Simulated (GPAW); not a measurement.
# Calculated records

```json
{"subject": "Ti2CCl2 MXene monolayer: simulated STM images", "lattice_ang": [[3.2307, -0.0, 0.0], [-1.6153, 2.7979, 0.0], [0.0, 0.0, 23.5488]], "atoms": [["Cl", 0.3333, 0.6667, 0.3822], ["Ti", 0.6667, 0.3333, 0.4537], ["C", 1.0, 0.0, 0.5], ["Ti", 0.3333, 0.6667, 0.5463], ["Cl", 0.6667, 0.3333, 0.6178]], "method": "GPAW, PAW setups; slab in vacuum (and 1 further level or step)", "program": "GPAW 26.7.0", "settings_of_one_run": "mode pw, cutoff 500 eV, PBE, k mesh (12, 12), fermi-dirac smearing, smearing width 0.05 eV, nbands 160, dipole on, probe 6.8 Å, height 4 Å, vac 9 Å, STM (-1.5, 2) V", "cost": "2 runs, 19 min in all on 1 thread of Intel Xeon Platinum 8375C at 2.90GHz (Ice Lake), shared host (the runs of this entry)", "notes": "This run has no spin polarisation, although Ti can carry a moment. The runs had no spin polarisation, so a magnetic state, which thin layers of d-metal atoms can have, wasn’t tested. The layer’s cell and atoms come from the relaxation; spin-orbit coupling and temperature are left out.", "results": {"work_function_both_faces": "4.62 eV", "dipole_along_the_normal": "-1.0e-4 e Å", "corrugation_at_minus_1p5_v": "0.178 Å", "corrugation_at_2_v": "0.0394 Å"}}
```

[Logs are printed without paths, hosts, clocks, repeated set-up lines and the standing remarks that a program may print on its own settings, such as how far it seeks lower states.]

[Hosts, paths, dates, database ids (printed as entryN), source tags and the programs' standing remarks are cut or masked in the printed files.]
